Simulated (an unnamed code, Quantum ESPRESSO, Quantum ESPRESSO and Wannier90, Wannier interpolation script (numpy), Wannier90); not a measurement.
# Berry curvature and Hall response of free-standing square Ru monolayer, spacing 2.904 A

How large a transverse current does the Berry curvature of free-standing square Ru monolayer, spacing 2.904 A drive, and how does it follow the filling?

Program: Quantum ESPRESSO and Wannier90. Level of theory: PBEsol, plane waves, spinors with spin–orbit coupling; Wannier interpolation. Results are calculated unless marked as measured.

Most raw output is cut from this account.

### Step 1. The structure

The cell holds 1 atom: 1 Ru. Cell: a = 2.904 Å, b = 2.904 Å, c = 14.000 Å, α = 90.0°, β = 90.0°, γ = 90.0°. model lattice. Vacuum lies along c.

 

### Step 2. The state with spin–orbit coupling

Anomalous and spin Hall currents need spin–orbit coupling here, so the states are spinors from the start. The run fixes the density and the energy scale for the windows of the Wannier step. With the coupling on, the direction of the moments lowers the symmetry and decides which components may be finite.

Starting order: parallel moments, majority spin along (0.00, 0.00, 1.00).

File scf.in:

```
&control
  calculation = 'scf', prefix = 'w', outdir = './tmp', pseudo_dir = './pseudo'
/
&system
  ibrav = 0, nat = 1, ntyp = 1
  ecutwfc = 71
  occupations = 'smearing', smearing = 'fd', degauss = 0.003675
  nbnd = 29
  noncolin = .true., lspinorb = .true.
  starting_magnetization(1) = 0.141, angle1(1) = 0.0000, angle2(1) = 0.0000
/
&electrons
  conv_thr = 1e-09, mixing_beta = 0.4, mixing_mode = 'plain', electron_maxstep = 100
/
CELL_PARAMETERS angstrom
 2.90400000 0.00000000 0.00000000
 0.00000000 2.90400000 0.00000000
 0.00000000 0.00000000 14.00000000
ATOMIC_SPECIES
 Ru 1.0 Ru.upf
ATOMIC_POSITIONS crystal
 Ru 0.00000000 0.00000000 0.50000000
K_POINTS automatic
 7 7 1 0 0 0
```

The run is started by

```sh
$ OMP_NUM_THREADS=1 mpirun -n 2 pw.x -nk 2 -in scf.in > scf.out
```

Elapsed: 34 s, on 2 MPI ranks of Arm Neoverse V2, shared host; 68 s of CPU time.

This step gave:

```
Fermi energy           : -1.427 eV
magnetization          : 0, 0, 2.63 μB
absolute magnetization : 2.65 μB
```

Spin moment in the sphere by atom:

```csv
atom,x (μB),y (μB),z (μB),size
Ru1,0.00,0.00,2.35,2.35
```

The run ends ferromagnetic, in the typed pattern.

### Step 3. Reference path

A path that lies mostly off the mesh serves as the test of the interpolation.

File bands.in:

```
&control
  calculation = 'bands', prefix = 'w', outdir = './tmp', pseudo_dir = './pseudo', verbosity = 'low'
/
&system
  ibrav = 0, nat = 1, ntyp = 1
  ecutwfc = 71
  occupations = 'smearing', smearing = 'fd', degauss = 0.003675
  nbnd = 29
  noncolin = .true., lspinorb = .true.
  starting_magnetization(1) = 0.141, angle1(1) = 0.0000, angle2(1) = 0.0000
/
&electrons
  conv_thr = 1e-09, mixing_beta = 0.4, mixing_mode = 'plain', electron_maxstep = 100, diago_full_acc = .true.
/
CELL_PARAMETERS angstrom
 2.90400000 0.00000000 0.00000000
 0.00000000 2.90400000 0.00000000
 0.00000000 0.00000000 14.00000000
ATOMIC_SPECIES
 Ru 1.0 Ru.upf
ATOMIC_POSITIONS crystal
 Ru 0.00000000 0.00000000 0.50000000
K_POINTS crystal_b
4
 0.00000000 0.00000000 0.00000000 10
 0.00000000 0.50000000 0.00000000 10
 0.50000000 0.50000000 0.00000000 10
 0.00000000 0.00000000 0.00000000 10
```

The run is started by

```sh
$ OMP_NUM_THREADS=1 mpirun -n 2 pw.x -nk 2 -in bands.in > bands.out
```

The job ended after 67 s (2 MPI ranks; 2.2 min of CPU time).

### Step 4. Non-self-consistent run

This interface needs every point of a uniform mesh, without symmetry, and many empty states for the outer window.

File nscf.in:

```
&control
  calculation = 'nscf', prefix = 'w', outdir = './tmp', pseudo_dir = './pseudo', verbosity = 'low'
/
&system
  ibrav = 0, nat = 1, ntyp = 1
  ecutwfc = 71
  occupations = 'smearing', smearing = 'fd', degauss = 0.003675
  nbnd = 89
  noncolin = .true., lspinorb = .true.
  starting_magnetization(1) = 0.141, angle1(1) = 0.0000, angle2(1) = 0.0000
  nosym = .true., noinv = .true.
/
&electrons
  conv_thr = 1e-09, mixing_beta = 0.4, mixing_mode = 'plain', electron_maxstep = 100, diago_full_acc = .true.
/
CELL_PARAMETERS angstrom
 2.90400000 0.00000000 0.00000000
 0.00000000 2.90400000 0.00000000
 0.00000000 0.00000000 14.00000000
ATOMIC_SPECIES
 Ru 1.0 Ru.upf
ATOMIC_POSITIONS crystal
 Ru 0.00000000 0.00000000 0.50000000
K_POINTS crystal
25
 0.0000000000 0.0000000000 0.0000000000 0.04000000
 0.0000000000 0.2000000000 0.0000000000 0.04000000
 0.0000000000 0.4000000000 0.0000000000 0.04000000
 ... (the rest of the uniform mesh)
```

The run is started by

```sh
$ OMP_NUM_THREADS=1 mpirun -n 2 pw.x -nk 2 -in nscf.in > nscf.out
```

Elapsed: 4.2 min, on 2 MPI ranks; 8.3 min of CPU time.

### Step 5. The interface to Wannier90

Overlaps between neighbouring points give spreads and the position operator; the spin matrices serve the spin current.

File pw2wan.in:

```
&inputpp
  outdir = './tmp', prefix = 'w', seedname = 'w'
  write_mmn = .true., write_amn = .true., write_spn = .true., spn_formatted = .true.
/
```

The run is started by

```sh
$ OMP_NUM_THREADS=1 mpirun -n 2 pw2wannier90.x -in pw2wan.in > pw2wannier90.out
```

It took 33 s on 2 MPI ranks; 67 s of CPU time.

### Step 6. Wannier90

The subspace is chosen for smoothness across the zone with the frozen states kept; with no localisation steps the functions are the projections of the trial orbitals on that subspace.

File w.win:

```
num_wann = 18
num_bands = 81
exclude_bands = 1-8
dis_win_max = 25.37
dis_froz_max = 1.57
dis_num_iter = 100
dis_conv_tol = 1e-7
dis_mix_ratio = 0.8
num_iter = 0
conv_tol = 1e-6
conv_window = 4
num_print_cycles = 50
guiding_centres = true
spinors = true
spn_formatted = true
write_u_matrices = true
begin projections
f=0.000000,0.000000,0.500000:s;p;d
end projections
begin unit_cell_cart
ang
 2.90400000 0.00000000 0.00000000
 0.00000000 2.90400000 0.00000000
 0.00000000 0.00000000 14.00000000
end unit_cell_cart
begin atoms_frac
Ru 0.00000000 0.00000000 0.50000000
end atoms_frac
mp_grid = 5 5 1
begin kpoints
 0.0000000000 0.0000000000 0.0000000000
 0.0000000000 0.2000000000 0.0000000000
 0.0000000000 0.4000000000 0.0000000000
 ... (the rest of the uniform mesh)
end kpoints
```

The run is started by

```sh
$ OMP_NUM_THREADS=1 mpirun -n 2 wannier90.x w > wannier90.out
```

Numbers from this step:

- gauge-invariant spread: 18.93 Å²
- diagonal spread: 4.87e-4 Å²
- off-diagonal spread: 11.68 Å²
- total spread: 30.61 Å²

### Step 7. Check of the interpolation

Before any sum the model is held against the path.

File w.win:

```
(the same file with)
geninterp = true
```

The run is started by

```sh
$ OMP_NUM_THREADS=1 postw90.x w > geninterp.out
```

Wannier model against the run's bands. Electronic bands along the path, in eV, zero at the Fermi level; # counts the bands kept:

```csv
point,#5,#6,#7,#8,#9,#10,#11,#12
Γ,-2.08,-0.88,-0.68,-0.12,0.06,1.00,1.17,1.22
halfway,-1.67,-0.99,-0.68,-0.56,-0.32,0.27,1.18,1.21
X,-1.19,-1.05,-0.59,0.60,0.78,1.28,1.79,2.18
halfway,-1.15,-0.94,-0.78,-0.07,0.24,1.02,3.93,4.52
M,-1.33,-0.59,-0.49,1.17,1.23,2.63,6.01,6.40
halfway,-1.52,-1.20,-0.49,-0.33,-0.20,0.24,0.45,1.05
Γ,-2.08,-0.88,-0.68,-0.12,0.06,1.00,1.17,1.22
```

The same for DFT:

```
point     #5     #6     #7     #8    #9   #10   #11   #12
    Γ  -2.08  -0.88  -0.68  -0.12  0.06  1.00  1.17  1.22
    X  -1.17  -1.04  -0.59   0.60  0.78  1.28  1.71  2.01
    M  -1.33  -0.58  -0.49   1.17  1.23  2.63  5.58  5.94
    Γ  -2.08  -0.88  -0.68  -0.12  0.06  1.00  1.17  1.22
```

This step gave:

* miss along the path near the Fermi energy, r.m.s.: 0.0155 eV
* miss along the path near the Fermi energy, largest: 0.079 eV

### Step 8. Hall conductivity by postw90

postw90 sums the same curvature point by point at zero temperature, here on a coarse mesh as a check of size and sign.

File w.win:

```
(the same file with)
berry = true
berry_task = ahc
berry_kmesh = 55 55 1
berry_curv_adpt_kmesh = 3
berry_curv_adpt_kmesh_thresh = 100
fermi_energy_min = -2.4265
fermi_energy_max = -0.4265
fermi_energy_step = 0.1
```

The run is started by

```sh
$ OMP_NUM_THREADS=1 mpirun -n 2 postw90.x w > ahc.out
```

T = 0 K, mesh [55, 55, 1]. The anomalous Hall conductivity, xy by shift of the Fermi energy, zero at the Fermi energy typed for the model:

| shift of the Fermi energy (eV) | anomalous Hall conductivity, xy (e²/h) |
| --- | --- |
| -1.000 | -1.77 |
| -0.900 | -2.71 |
| -0.800 | -3.61 |
| -0.700 | -2.87 |
| -0.600 | -2.46 |
| -0.500 | -2.79 |
| -0.400 | -1.47 |
| -0.300 | -1.11 |
| -0.200 | -0.987 |
| -0.100 | -0.73 |
| 0.000 | -0.216 |
| 0.100 | -0.123 |
| 0.200 | 0.078 |
| 0.300 | 0.158 |
| 0.400 | 0.235 |
| 0.500 | 0.48 |
| 0.600 | 1.09 |
| 0.700 | 0.893 |
| 0.800 | 1.82 |
| 0.900 | 0.699 |
| 1.000 | 1.01 |

The scan is centred on the Fermi energy typed for the model. At zero temperature and on this coarse mesh it is a rough check: at zero shift it gives -0.216 against -0.311 from the script's dense sum.

### Step 9. Interpolation on dense meshes

Now the model is summed over the zone. Several meshes show the convergence; the finer ones use the symmetry of the state to skip equivalent points.

A script takes Wannier90's subspace and gauge as they are, with no iterations of its own, and reads the exact spin matrices. Pairs of states closer than 0.02 eV are damped in the spin and orbital sums (the key broadening serves the optics alone). Meshes are rounded to multiples of the Wannier mesh, and the results are averaged over the point group, which imposes its zeros and equalities. The key l_leaves_out drops the listed p shells from the orbital operator. The cell holds 14.0 Å along the normal, vacuum included. Logs give S/cm of that cell; tables and results give the sheet's conductance, and components with a current or field along the normal have no meaning. The axis is that of the majority spin, which the programs print as a positive magnetization.

File berry.in:

```
seed = w
model = wannier90
reduce_mesh = true
fermi_energy = -1.42648
temperature = 300
threads = 2
electrons = 8
moments = 0.000 -0.000 2.351
meshes = 55 55 1  120 120 1  180 180 1
outer_window = -5.65 25.37
frozen_window = -5.65 1.57
l_leaves_out = 2  # p shells of the metals
broadening = 0.05
plane = -0.5 -0.5 -0.0  1 0 0  0 1 0
plane_points = 61
node_window = 0.2
node_mesh = 14
```

The run is started by

```sh
$ python berry.py berry.in
```

Run time: 3.9 s. Hardware: 2 threads; peak memory 0.13 GiB; 6.4 s of CPU time.

The model follows the run's bands within 1.5 eV of the Fermi energy to 16 meV r.m.s. and 79 meV at worst, inside the 50 and 400 meV that were set as limits.

On the meshes from coarse to fine the Hall conductance at 300 K reads -0.312, -0.312 and -0.311 e²/h. The last step changes it by under 1 %, so at the Fermi energy the sum has settled for this model.

On the meshes from coarse to fine the spin Hall component z:xy at 300 K reads 0.012, 0.012 and 0.012 (hbar/e) e²/h. The value is small.

T = 300 K, mesh [180, 180, 1]. Anomalous Hall conductivity, xy against shift of the Fermi energy, zero at the neutral filling:

```
shift of the Fermi energy (eV)  anomalous Hall conductivity, xy (e²/h)
                         -1.50                                    1.01
                         -1.40                                   0.037
                         -1.30                                  -0.696
                         -1.20                                  -0.927
                         -1.10                                   -1.37
                         -1.00                                   -1.80
                         -0.90                                   -2.64
                         -0.80                                   -3.52
                         -0.65                                   -2.96
                         -0.55                                   -2.72
                         -0.45                                   -2.26
                         -0.35                                   -1.35
                         -0.25                                   -1.05
                         -0.15                                  -0.948
                         -0.05                                  -0.508
                          0.00                                  -0.311
                          0.05                                  -0.199
                          0.15                                   -0.04
                          0.25                                   0.084
                          0.35                                   0.179
                          0.45                                    0.34
                          0.55                                   0.793
                          0.65                                    1.31
                          0.80                                    1.46
                          0.90                                   0.623
                          1.00                                    0.85
                          1.10                                   0.639
                          1.20                                   0.252
                          1.30                                   0.266
                          1.40                                   0.088
                          1.50                                   0.064
```

T = 300 K, mesh [180, 180, 1]. Table of spin Hall conductivity, z:xy by shift of the Fermi energy, zero at the neutral filling:

shift of the Fermi energy (eV), spin Hall conductivity, z:xy ((hbar/e) e²/h) and a bar from the least value:
```
    -1.50     -0.449 ###
    -1.40     -0.416 ###
    -1.30     -0.173 #########
    -1.20     -0.111 ##########
    -1.10      0.025 #############
    -1.00      0.284 ###################
    -0.90      0.633 ###########################
    -0.80      0.484 ########################
    -0.65     -0.505 #
    -0.55     -0.561 
    -0.45     -0.470 ##
    -0.35     -0.312 ######
    -0.25     -0.214 ########
    -0.15     -0.116 ##########
    -0.05     -0.016 ############
     0.00      0.012 #############
     0.05      0.021 #############
     0.15     -0.079 ###########
     0.25     -0.020 ############
     0.35      0.081 ##############
     0.45      0.190 #################
     0.55      0.420 ######################
     0.65      0.675 ############################
     0.80      0.772 ##############################
     0.90      0.366 #####################
     1.00      0.443 #######################
     1.10      0.305 ###################
     1.20      0.016 #############
     1.30     -0.012 ############
     1.40      0.088 ###############
     1.50      0.092 ###############
```

The orbital current is built from atom-centred L of d and f shells and p of p-block atoms; its size, and at times its sign, hang on that choice and on the model.

T = 300 K, mesh [180, 180, 1]. The orbital Hall conductivity, z:xy by shift of the Fermi energy, zero at the neutral filling:

shift of the Fermi energy (eV), orbital Hall conductivity, z:xy ((hbar/e) e²/h) and a bar from the least value:
```
    -1.50       0.98 ###########
    -1.40       1.71 ####################
    -1.35       1.97 #######################
    -1.25       2.14 #########################
    -1.20       2.21 #########################
    -1.10       2.45 ############################
    -1.00       2.61 ##############################
    -0.95       2.63 ##############################
    -0.85       2.50 #############################
    -0.75       2.31 ##########################
    -0.70       2.25 ##########################
    -0.60       2.05 ########################
    -0.55       2.07 ########################
    -0.45       2.17 #########################
    -0.35       2.04 #######################
    -0.30       1.95 ######################
    -0.20       1.86 #####################
    -0.10       1.88 ######################
    -0.05       1.88 #####################
     0.00       1.87 #####################
     0.05       1.89 ######################
     0.10       1.94 ######################
     0.20       2.06 ########################
     0.30       2.04 #######################
     0.35       2.02 #######################
     0.45       1.95 ######################
     0.55       1.74 ####################
     0.60       1.58 ##################
     0.70       1.54 ##################
     0.75       1.48 #################
     0.85       1.22 ##############
     0.95       0.92 ###########
     1.00       0.76 #########
     1.10       0.30 ####
     1.20       0.02 
     1.25       0.01 
     1.35      -0.02 
     1.40      -0.01 
     1.50       0.03
```

Sign(Ω) log10(1 + |Ω|/Å²), Ω along z of the filled states over k along [1.0, 0.0, 0.0] and k along [0.0, 1.0, 0.0].

Ten even steps from '0' (-0.376) to '9' (0.571), each cell a mean:
```
333458854444555555444458854333
333466664444555555444466664333
444465765433677776334567564444
785655875442334433244578556587
755667986432211112234689766557
566677886543333333345688776665
444455666543333333345666554444
444444444444445544444444444444
444431333444444444444333134444
555650233444443344444332056555
556851233444433334444332158655
556851233444433334444332158655
555650233444443344444332056555
444431333444444444444333134444
444444444444445544444444444444
444455666543333333345666554444
566677886543333333345688776665
755667986432211112234689766557
785655875442334433244578556587
444465765433677776334567564444
333466664444555555444466664333
333458854444555555444458854333
```
Columns: k along [1.0, 0.0, 0.0] from -0.5 to 0.5; rows upwards: k along [0.0, 1.0, 0.0] from -0.5 to 0.5.

### Step 10. Spin Hall conductivity by postw90

postw90 gives one component by its own formula, as a check of size and sign.

File w.win:

```
(the same file with)
berry = true
berry_task = shc
shc_method = qiao
berry_kmesh = 55 55 1
shc_alpha = 1
shc_beta = 2
shc_gamma = 3
kubo_adpt_smr = false
kubo_smr_fixed_en_width = 0.02
fermi_energy_min = -2.4265
fermi_energy_max = -0.4265
fermi_energy_step = 0.1
```

The run is started by

```sh
$ OMP_NUM_THREADS=1 mpirun -n 2 postw90.x w > shc.out
```

T = 0 K, mesh [55, 55, 1]. Table of spin Hall conductivity, z:xy by shift of the Fermi energy, zero at the Fermi energy typed for the model:

```csv
shift of the Fermi energy (eV),"spin Hall conductivity, z:xy ((hbar/e) e²/h)"
-1.000,0.335
-0.900,0.693
-0.800,0.382
-0.700,-0.325
-0.600,-0.738
-0.500,-0.573
-0.400,-0.299
-0.300,-0.278
-0.200,-0.133
-0.100,-0.039
0.000,0.026
0.100,0.031
0.200,-0.044
0.300,0.046
0.400,0.15
0.500,0.321
0.600,0.734
0.700,0.517
0.800,1.45
0.900,0.516
1.000,0.568
```

The scan is centred on the Fermi energy typed for the model. At zero temperature and on this coarse mesh it is a rough check: at zero shift it gives 0.026 against 0.012 from the script's dense sum.

### Step 11. A check by hand

The log gives -86.1 S/cm for a cell 14.00 Å high. A sheet's conductance is that value times the height: -86.1 S/cm × 14.00×10⁻⁸ cm = -1.205×10⁻⁵ S. One quantum is e²/h = 3.874×10⁻⁵ S, so the sheet carries -0.311 e²/h, whatever the vacuum.

### Step 12. Results

```
state                                                     : ferromagnetic
anomalous Hall conductivity at 300 K, σ_xy                : -0.311 e²/h
anomalous Nernst conductivity at 300 K                    : -0.87 nA/K, in doubt
spin Hall conductivity z:xy (spin:current,field) at 300 K : 0.012 (hbar/e) e²/h
Wannier functions                                         : 18, miss along the path 16 meV r.m.s. near the Fermi energy
```

In words: At 300 K the intrinsic Hall conductivity of the sheet is -0.311 e²/h. The spin Hall conductivity z:xy is 0.012 (hbar/e) e²/h. Within ±1.0 eV this spin Hall component is largest in size, about 0.81, with the Fermi energy shifted by 0.75 eV, and it changes sign in that range; away from zero shift the mesh wasn't checked. In doubt: the Nernst value (on a common mesh the model from a second program gives -0.224 against -0.866 for one component). A shift of the Fermi energy by ±0.1 eV moves the largest component between -0.753 and -0.122 e²/h, so doping, disorder or another functional can change it much. The curvature on the map reaches about 8.1 Å². In the results only the spin Hall component with the spin along the moments is given; where spin–orbit splittings are small, it also hangs on the damping of close pairs (0.02 eV here). Only the intrinsic part is computed; wherever there are carriers, scattering adds side-jump and skew parts of either sign. The typed magnetic state was kept; it was not shown to be the lowest, and a real sample may order otherwise. The atoms were not relaxed.

[Logs and program files are shortened in this print: banners, set-up blocks, solver, clock and traceback lines can be left out without a mark of their own.]

[Logs are printed without paths, hosts, clocks, repeated set-up lines and the standing remarks that a program may print on its own settings, such as how far it seeks lower states.]

[Hosts, paths, dates, database ids (printed as entryN), source tags and the programs' standing remarks are cut or masked in the printed files.]

[Where a cell is said to come from a database of computed structures, the database is the Materials Project.]

[Lattice constants of own cells that a recipe calls measured were typed without a cited source.]

[This study's Quantum ESPRESSO runs used version 7.5.]
